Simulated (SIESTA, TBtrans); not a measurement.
## Transport through 13 atomic layers of GaAs(001), As-terminated, between Fe(100) leads (relaxed at zero bias, lead layers held)

A study of how the conductance of 13 atomic layers of GaAs(001), As-terminated, between Fe(100) leads (relaxed at zero bias, lead layers held) changes with the level of theory. The current runs along the third cell vector; the first and last atoms are layers of the leads.

Method: PBE, numerical atomic orbitals (DZP), PseudoDojo norm-conserving files converted to PSML; other levels are named step by step, in the first sound run; inputs show where later runs differ, in SIESTA 5.4.2 and TBtrans 5.4.2.

**1. Starting point**

The cell holds 47 atoms: 34 Fe, 7 As and 6 Ga. Cell: a = 4.002 Å, b = 4.002 Å, c = 43.422 Å, α = 90.0°, β = 90.0°, γ = 90.0°. Regions: left electrode layer, 12 atoms (12 Fe); scattering region, 23 atoms (10 Fe, 7 As and 6 Ga); right electrode layer, 12 atoms (12 Fe). The structure's axis is c.

**2. Relaxing the channel**

Contact distances set the coupling to the leads, so they are relaxed before any transport step; the lead layers are held so that they stay copies of the electrode cell.

RELAX.fdf

```
SystemLabel RELAX
NumberOfAtoms 47
NumberOfSpecies 3
%block ChemicalSpeciesLabel
  1 26 Fe
  2 33 As
  3 31 Ga
%endblock ChemicalSpeciesLabel
LatticeConstant 1.0 Ang
%block LatticeVectors
  4.002224 0.000000 0.000000
  0.000000 4.002224 0.000000
  0.000000 0.000000 43.421556
%endblock LatticeVectors
AtomicCoordinatesFormat Ang
%block AtomicCoordinatesAndAtomicSpecies
  0.000000 0.000000 0.707500 1
  2.001112 2.001112 0.707500 1
  2.001112 0.000000 2.122500 1
  0.000000 2.001112 2.122500 1
  0.000000 0.000000 3.537500 1
  2.001112 2.001112 3.537500 1
  2.001112 0.000000 4.952500 1
  0.000000 2.001112 4.952500 1
  0.000000 0.000000 6.367500 1
  2.001112 2.001112 6.367500 1
  2.001112 0.000000 7.782500 1
  0.000000 2.001112 7.782500 1
  0.000000 0.000000 9.197500 1
  2.001112 2.001112 9.197500 1
  2.001112 0.000000 10.612500 1
  0.000000 2.001112 10.612500 1
  0.000000 0.000000 12.256778 2
  2.001112 0.000000 13.714528 3
  2.001112 2.001112 15.172278 2
  0.000000 2.001112 16.630028 3
  0.000000 0.000000 18.087778 2
  2.001112 0.000000 19.545528 3
  2.001112 2.001112 21.003278 2
  0.000000 2.001112 22.461028 3
  0.000000 0.000000 23.918778 2
  2.001112 0.000000 25.376528 3
  2.001112 2.001112 26.834278 2
  0.000000 2.001112 28.292028 3
  0.000000 0.000000 29.749778 2
  2.001112 0.000000 31.394056 1
  0.000000 2.001112 31.394056 1
  0.000000 0.000000 32.809056 1
  2.001112 2.001112 32.809056 1
  2.001112 0.000000 34.224056 1
  0.000000 2.001112 34.224056 1
  0.000000 0.000000 35.639056 1
  2.001112 2.001112 35.639056 1
  2.001112 0.000000 37.054056 1
  0.000000 2.001112 37.054056 1
  0.000000 0.000000 38.469056 1
  2.001112 2.001112 38.469056 1
  2.001112 0.000000 39.884056 1
  0.000000 2.001112 39.884056 1
  0.000000 0.000000 41.299056 1
  2.001112 2.001112 41.299056 1
  2.001112 0.000000 42.714056 1
  0.000000 2.001112 42.714056 1
%endblock AtomicCoordinatesAndAtomicSpecies
%block DM.InitSpin
  1 2.50
  2 2.50
  3 2.50
  4 2.50
  5 2.50
  6 2.50
  7 2.50
  8 2.50
  9 2.50
  10 2.50
  11 2.50
  12 2.50
  13 2.50
  14 2.50
  15 2.50
  16 2.50
  30 2.50
  31 2.50
  32 2.50
  33 2.50
  34 2.50
  35 2.50
  36 2.50
  37 2.50
  38 2.50
  39 2.50
  40 2.50
  41 2.50
  42 2.50
  43 2.50
  44 2.50
  45 2.50
  46 2.50
  47 2.50
%endblock DM.InitSpin
XC.Functional GGA
XC.Authors PBE
PAO.BasisSize DZP
PAO.EnergyShift 0.01 Ry
PAO.SplitNorm 0.15
Mesh.Cutoff 200 Ry
ElectronicTemperature 1200 K
Spin polarized
MaxSCFIterations 70
SCF.MustConverge true
SCF.DM.Tolerance 0.001
SCF.H.Tolerance 0.01 eV
SCF.Mixer.Method Pulay
SCF.Mixer.Weight 0.06
SCF.Mixer.History 8
WriteMullikenPop 1
%block kgrid.MonkhorstPack
  3 0 0 0.0
  0 3 0 0.0
  0 0 1 0.0
%endblock kgrid.MonkhorstPack
MD.TypeOfRun Broyden
MD.Steps 14
MD.MaxForceTol 0.1 eV/Ang
MD.MaxDispl 0.15 Ang
Geometry.Must.Converge false
WriteForces true
WriteMDXmol true
%block Geometry.Constraints
  atom [1 -- 12]
  atom [36 -- 47]
%endblock Geometry.Constraints
```

Run with:

```sh
OMP_NUM_THREADS=1 mpirun -n 8 siesta RELAX.fdf > relax.out
```

Log:

```text
[set-up: chosen lines alone; mixer, timer, moment and ruler lines and repeats of a warning are left out throughout]
                           *  WELCOME TO SIESTA  *
reinit: Reading from file RELAX.fdf
reinit: System Label: RELAX
Semicore shell(s) with  8 electrons included in the valence for Fe
Semicore shell(s) with 10 electrons included in the valence for As
Semicore shell(s) with 10 electrons included in the valence for Ga
%block PAO.Basis                 # Define Basis set
# WARNING: This information might be incomplete!
Fe                    5                    # Species label, number of l-shells
 n=3   0   1                         # n, l, Nzeta
   2.379
   1.000
 n=4   0   2                         # n, l, Nzeta
   6.575      4.796
   1.000      1.000
 n=3   1   1                         # n, l, Nzeta
   2.635
   1.000
 n=4   1   1                         # n, l, Nzeta
   6.575
   1.000
 n=3   2   2                         # n, l, Nzeta
   4.098      2.575
   1.000      1.000
As                    4                    # Species label, number of l-shells
 n=4   0   2                         # n, l, Nzeta
   4.878      3.442
   1.000      1.000
 n=4   1   2                         # n, l, Nzeta
   6.330      4.543
   1.000      1.000
 n=3   2   1                         # n, l, Nzeta
   2.547
   1.000
 n=4   2   1                         # n, l, Nzeta
   6.330
   1.000
Ga                    4                    # Species label, number of l-shells
 n=4   0   2                         # n, l, Nzeta
   5.761      4.135
   1.000      1.000
 n=4   1   2                         # n, l, Nzeta
   7.969      5.866
   1.000      1.000
 n=3   2   1                         # n, l, Nzeta
   3.094
   1.000
 n=4   2   1                         # n, l, Nzeta
   7.969
   1.000
%endblock PAO.Basis
siesta: System type = bulk
initatomlists: Number of atoms, orbitals, and projectors:     47   880   846
redata: Spin configuration                          = collinear
redata: Mesh Cutoff                                 =   200.0000 Ry
redata: Max. number of SCF Iter                     =       70
Total number of electrons:   727.000000
siesta: k-grid: Number of k-points = 5
  [ 1 -- 12 ]
  [ 36 -- 47 ]
                        Begin Broyden opt. move =      0
Attempting to read DM from file... Failed...
InitMesh: MESH = 36 x 36 x 384 = 497664
InitMesh: Mesh cutoff (required, used) =   200.000   216.149 Ry
[...]
iscf     Eharris(eV)        E_KS(eV)     FreeEng(eV)     dDmax    Ef(eV) dHmax(eV)
   scf:    1  -147906.093100  -148409.969210  -148411.316759  0.469120 -2.243223 58.382186
   scf:    2  -111684.064210  -136754.421701  -136755.880983  0.262730 -3.884350804.633049
   scf:    3  -133435.179407  -146236.392803  -146238.058861  0.562953 -2.777099386.303062
   scf:    4  -148845.870840  -148462.795415  -148464.025167  0.297439 -2.848123 56.005727
   scf:    5  -148560.991249  -148536.049310  -148537.269990  0.134522 -2.913977 30.042248
   scf:    6  -148207.468971  -148437.999014  -148439.192873  0.124456 -3.030473 87.877646
   scf:    7  -148579.702477  -148573.519076  -148574.710320  0.161262 -3.417584 14.963546
   scf:    8  -148596.982863  -148589.770404  -148590.987833  0.064701 -3.761898 13.128660
   scf:    9  -148583.980786  -148594.166151  -148595.388215  0.067320 -3.998950 14.325818
   scf:   10  -148589.730394  -148596.912722  -148598.119567  0.093225 -4.141318 18.610387
   scf:   11  -148603.432101  -148602.337156  -148603.554176  0.017769 -4.038733  3.867721
   scf:   12  -148603.718465  -148603.370852  -148604.598273  0.016118 -4.123645  1.570024
[... 77 or more further cycles, with the geometry moves between them ...]
   scf:    1  -148599.288759  -148602.560242  -148603.726615  0.016233 -4.130060 10.199553
   scf:    2   567755.081214    89930.241394    89929.472941  0.924223 -3.315979**********
   scf:    3  -149061.001567  -148584.999389  -148586.129408  0.919742 -4.146202 32.930227
   scf:    4  -148605.205592  -148603.300005  -148604.458279  0.041845 -4.124666  7.851712
   scf:    5  -148604.043644  -148603.783709  -148604.944685  0.010317 -4.124046  4.494108
   scf:    6  -148604.221956  -148604.125419  -148605.289603  0.007736 -4.124807  1.270212
   scf:    7  -148604.167667  -148604.164026  -148605.327724  0.001465 -4.126023  0.365192
   scf:    8  -148604.166332  -148604.165473  -148605.329372  0.000318 -4.126023  0.202491
   scf:    9  -148604.164831  -148604.165837  -148605.330042  0.001001 -4.126371  0.099906
   scf:   10  -148604.165966  -148604.166035  -148605.330183  0.000325 -4.126367  0.040960
   scf:   11  -148604.165944  -148604.166000  -148605.330207  0.000161 -4.126414  0.011329
   scf:   12  -148604.166006  -148604.166003  -148605.330211  0.000043 -4.126451  0.009442
SCF Convergence by DM+H criterion
max |DM_out - DM_in|         :     0.0000433313
max |H_out - H_in|      (eV) :     0.0094424166
SCF cycle converged after 12 iterations
[...]
siesta: E_KS(eV) =          -148604.1660
[...]
Max    0.074293    constrained
[...]
[... cut ...]
[...]
outcoor: Relaxed atomic coordinates (Ang):
[...]
siesta: Final energy (eV):
siesta:  Band Struct. =  -24006.534144
siesta:       Kinetic =   78125.655009
siesta:       Hartree =  442339.425548
siesta:         Edftu =       0.000000
siesta:       Eso     =       0.000000
siesta:    Ext. field =       0.000000
siesta:         Exch. =  -23109.575783
siesta:         Corr. =   -1302.915350
siesta:     Bulk bias =       0.000000
siesta:   Exch.-corr. =  -24412.491133
siesta:  Ion-electron = -965016.214945
siesta:       Ion-ion =  320359.459517
siesta:       Ekinion =       0.000000
siesta: D3 dispersion =       0.000000
siesta:         Total = -148604.166003
siesta:         Fermi =      -4.126451
[...]
WARNING: BASIS_ENTHALPY and BASIS_HARRIS_ENTHALPY files are deprecated. They will be removed in future releases.
[...]
Job completed
Job completed
```

It took 27 min on 8 MPI ranks of Arm Neoverse V2, shared host; peak memory 2.1 GiB.

Relaxation path:

```csv
step,energy less that of the first step (eV)
1,0.0000
2,-0.0755
4,-0.2004
5,-0.2218
7,-0.2177
8,-0.2148
10,-0.2226
11,-0.2244
13,-0.2252
14,-0.2283
```

The atoms that moved most (Å):

```csv
atom,dx,dy,dz,length
As17,0.000,0.000,-0.158,0.158
As29,0.000,0.000,0.158,0.158
Fe16,0.000,0.000,0.041,0.041
Fe30,0.000,0.000,-0.034,0.034
Fe15,0.000,0.000,-0.023,0.023
Ga18,0.000,0.000,0.023,0.023
Ga28,0.000,0.000,-0.023,0.023
Ga20,0.000,0.000,0.022,0.022
```

This step gave:

```yaml
free_energy: -148605.3302 eV
fermi_energy: -4.126 eV
orbitals: 880
largest_force_component_on_a_free_atom: 0.07429 eV/Å
geometry_steps: 15
```

Mulliken moment by element, in μB:

```csv
element,atoms,mean,spread (r.m.s.),least,largest
Fe,34,2.29,0.12,2.22,2.59
As,7,-0.02,0.04,-0.09,0.01
Ga,6,0.00,0.01,-0.01,0.01
```

The atoms farthest from the mean of their element:

```csv
atom,"x, y, z (Å)",Mulliken moment (μB)
Fe31,"0.00, 2.00, 31.41",2.59
Fe15,"2.00, 0.00, 10.59",2.58
Fe30,"2.00, 0.00, 31.36",2.57
Fe16,"0.00, 2.00, 10.65",2.57
Fe33,"2.00, 2.00, 32.82",2.40
Fe14,"2.00, 2.00, 9.19",2.40
Fe8,"0.00, 2.00, 4.95",2.22
Fe47,"0.00, 2.00, 42.71",2.22
```

The path lists 10 of the run's 15 geometries, picked evenly, with step numbers rebuilt afterwards that can be off by one. From the first geometry to the last the energy changes by -0.228 eV.

**3. One principal layer of the lead**

This step: PBE, numerical atomic orbitals (DZP), PseudoDojo norm-conserving files converted to PSML; periodic bulk run (SIESTA 5.4.2).

System of this step: principal layer of the lead. The cell holds 12 atoms: 12 Fe. Its edges and angles: a = 4.002 Å, b = 4.002 Å, c = 8.490 Å, α = 90.0°, β = 90.0°, γ = 90.0°. The structure's axis is c.

The half-infinite leads enter through self-energies, which come from the Hamiltonian of one bulk principal layer. This run also gives the lead's Fermi level, to which the junction is matched.

ELEC.fdf

```
SystemLabel ELEC
NumberOfAtoms 12
NumberOfSpecies 3
%block ChemicalSpeciesLabel
  1 26 Fe
  2 33 As
  3 31 Ga
%endblock ChemicalSpeciesLabel
LatticeConstant 1.0 Ang
%block LatticeVectors
  4.002224 0.000000 0.000000
  0.000000 4.002224 0.000000
  0.000000 0.000000 8.490000
%endblock LatticeVectors
AtomicCoordinatesFormat Ang
%block AtomicCoordinatesAndAtomicSpecies
  0.000000 0.000000 0.707500 1
  2.001112 2.001112 0.707500 1
  2.001112 0.000000 2.122500 1
  0.000000 2.001112 2.122500 1
  0.000000 0.000000 3.537500 1
  2.001112 2.001112 3.537500 1
  2.001112 0.000000 4.952500 1
  0.000000 2.001112 4.952500 1
  0.000000 0.000000 6.367500 1
  2.001112 2.001112 6.367500 1
  2.001112 0.000000 7.782500 1
  0.000000 2.001112 7.782500 1
%endblock AtomicCoordinatesAndAtomicSpecies
%block DM.InitSpin
  1 2.50
  2 2.50
  3 2.50
  4 2.50
  5 2.50
  6 2.50
  7 2.50
  8 2.50
  9 2.50
  10 2.50
  11 2.50
  12 2.50
%endblock DM.InitSpin
XC.Functional GGA
XC.Authors PBE
PAO.BasisSize DZP
PAO.EnergyShift 0.01 Ry
PAO.SplitNorm 0.15
Mesh.Cutoff 300 Ry
ElectronicTemperature 300 K
Spin polarized
MaxSCFIterations 200
SCF.MustConverge true
SCF.DM.Tolerance 0.0001
SCF.H.Tolerance 0.001 eV
SCF.Mixer.Method Pulay
SCF.Mixer.Weight 0.05
SCF.Mixer.History 10
WriteMullikenPop 1
%block kgrid.MonkhorstPack
  6 0 0 0.0
  0 6 0 0.0
  0 0 12 0.0
%endblock kgrid.MonkhorstPack
Diag.ParallelOverK true
TS.HS.Save true
TS.DE.Save true
```

Run with:

```sh
OMP_NUM_THREADS=1 mpirun -n 8 siesta ELEC.fdf > periodic.lead.out
```

Log:

```text
[set-up: chosen lines alone; mixer, timer, moment and ruler lines and repeats of a warning are left out throughout]
                           *  WELCOME TO SIESTA  *
reinit: Reading from file ELEC.fdf
reinit: System Label: ELEC
Semicore shell(s) with  8 electrons included in the valence for Fe
Semicore shell(s) with 10 electrons included in the valence for As
Semicore shell(s) with 10 electrons included in the valence for Ga
%block PAO.Basis                 # Define Basis set
# WARNING: This information might be incomplete!
Fe                    5                    # Species label, number of l-shells
 n=3   0   1                         # n, l, Nzeta
   2.379
   1.000
 n=4   0   2                         # n, l, Nzeta
   6.575      4.796
   1.000      1.000
 n=3   1   1                         # n, l, Nzeta
   2.635
   1.000
 n=4   1   1                         # n, l, Nzeta
   6.575
   1.000
 n=3   2   2                         # n, l, Nzeta
   4.098      2.575
   1.000      1.000
As                    4                    # Species label, number of l-shells
 n=4   0   2                         # n, l, Nzeta
   4.878      3.442
   1.000      1.000
 n=4   1   2                         # n, l, Nzeta
   6.330      4.543
   1.000      1.000
 n=3   2   1                         # n, l, Nzeta
   2.547
   1.000
 n=4   2   1                         # n, l, Nzeta
   6.330
   1.000
Ga                    4                    # Species label, number of l-shells
 n=4   0   2                         # n, l, Nzeta
   5.761      4.135
   1.000      1.000
 n=4   1   2                         # n, l, Nzeta
   7.969      5.866
   1.000      1.000
 n=3   2   1                         # n, l, Nzeta
   3.094
   1.000
 n=4   2   1                         # n, l, Nzeta
   7.969
   1.000
%endblock PAO.Basis
siesta: System type = bulk
initatomlists: Number of atoms, orbitals, and projectors:     12   228   216
redata: Spin configuration                          = collinear
redata: Mesh Cutoff                                 =   300.0000 Ry
redata: Max. number of SCF Iter                     =      200
Total number of electrons:   192.000000
siesta: k-grid: Number of k-points = 240
Attempting to read DM from file... Failed...
InitMesh: MESH = 48 x 48 x 90 = 207360
InitMesh: Mesh cutoff (required, used) =   300.000   310.579 Ry
[...]
iscf     Eharris(eV)        E_KS(eV)     FreeEng(eV)     dDmax    Ef(eV) dHmax(eV)
   scf:    1   -40762.544081   -40880.024378   -40880.044632  0.476483 -2.216763 11.382260
   scf:    2   -40898.019531   -40889.247232   -40889.270209  0.043754 -2.578233  9.795123
   scf:    3   -40921.510044   -40915.604597   -40915.634112  0.238028 -4.828814  0.719027
   scf:    4   -40915.301884   -40915.642905   -40915.673283  0.023553 -4.565821  0.839085
   scf:    5   -40916.151918   -40915.890375   -40915.919462  0.038022 -4.657958  0.258410
   scf:    6   -40915.930461   -40915.914715   -40915.943966  0.004598 -4.704179  0.086423
   scf:    7   -40915.912724   -40915.917021   -40915.946484  0.008987 -4.748558  0.094943
   scf:    8   -40915.920448   -40915.919675   -40915.948928  0.001899 -4.727437  0.006093
   scf:    9   -40915.919744   -40915.919717   -40915.948949  0.000374 -4.728398  0.003354
   scf:   10   -40915.919711   -40915.919714   -40915.948948  0.000023 -4.728473  0.003535
   scf:   11   -40915.919717   -40915.919715   -40915.948949  0.000012 -4.728468  0.003492
   scf:   12   -40915.919753   -40915.919735   -40915.948951  0.000126 -4.727093  0.000810
mix: Pulay -- inversion failed, > SVD [rank/size] 7 / 9
   scf:   13   -40915.919733   -40915.919734   -40915.948951  0.000009 -4.727110  0.000733
SCF Convergence by DM+H criterion
max |DM_out - DM_in|         :     0.0000090428
max |H_out - H_in|      (eV) :     0.0007326962
SCF cycle converged after 13 iterations
[...]
siesta: E_KS(eV) =           -40915.9197
[...]
Max    0.000000    constrained
[...]
siesta: Final energy (eV):
siesta:  Band Struct. =   -6998.887456
siesta:       Kinetic =   18810.430183
siesta:       Hartree =    9997.167216
siesta:         Edftu =       0.000000
siesta:       Eso     =       0.000000
siesta:    Ext. field =       0.000000
siesta:         Exch. =   -5493.551747
siesta:         Corr. =    -315.207046
siesta:     Bulk bias =       0.000000
siesta:   Exch.-corr. =   -5808.758793
siesta:  Ion-electron =  -39971.668689
siesta:       Ion-ion =  -23943.089651
siesta:       Ekinion =       0.000000
siesta: D3 dispersion =       0.000000
siesta:         Total =  -40915.919734
siesta:         Fermi =      -4.727110
[...]
WARNING: BASIS_ENTHALPY and BASIS_HARRIS_ENTHALPY files are deprecated. They will be removed in future releases.
[...]
Mulliken Atomic Populations:
Atom #   charge [q] valence [e]      Sz [e]  Species
     1     0.000000   16.000000    2.223468  Fe
     2     0.000000   16.000000    2.223468  Fe
     3     0.000000   16.000000    2.223468  Fe
     4    -0.000000   16.000000    2.223468  Fe
     5     0.000000   16.000000    2.223468  Fe
     6    -0.000000   16.000000    2.223468  Fe
     7     0.000000   16.000000    2.223468  Fe
     8    -0.000000   16.000000    2.223468  Fe
     9     0.000000   16.000000    2.223468  Fe
    10    -0.000000   16.000000    2.223468  Fe
    11    -0.000000   16.000000    2.223468  Fe
    12    -0.000000   16.000000    2.223468  Fe
-------------------------------------------
 Total    -0.000000               26.681613
[...]
Job completed
Job completed
```

Wall time 45 s (8 MPI ranks); peak memory 1.8 GiB.

This step gave:

```
free energy                                    : -40915.9490 eV
Fermi energy                                   : -4.727 eV
orbitals                                       : 228
largest coupling past the next principal layer : 0 eV
```

Mulliken moment by atom:

```csv
atom,Mulliken moment (μB)
Fe1,2.22
Fe2,2.22
Fe3,2.22
Fe4,2.22
Fe5,2.22
Fe6,2.22
Fe7,2.22
Fe8,2.22
Fe9,2.22
Fe10,2.22
Fe11,2.22
Fe12,2.22
```

SIESTA lists orbital radii in bohr. The longest on the lead's atoms, 6.58 bohr, is 3.48 Å, so two such orbitals overlap up to 6.96 Å; the nearest atoms of layers two apart are 10.11 Å apart. The projectors of the pseudopotentials let the Hamiltonian reach a little farther than the overlap.

A principal layer may touch only the next one. The stored Hamiltonian has no element past the next layer.

(Part 1 of 4 ends here.)

[Logs are printed without paths, hosts, clocks, repeated set-up lines and the standing remarks that a program may print on its own settings, such as how far it seeks lower states.]

[Hosts, paths, dates, database ids (printed as entryN), source tags and the programs' standing remarks are cut or masked in the printed files.]

[The hand estimate by Mott's formula is printed only where it lies within 25 % of the full integral.]
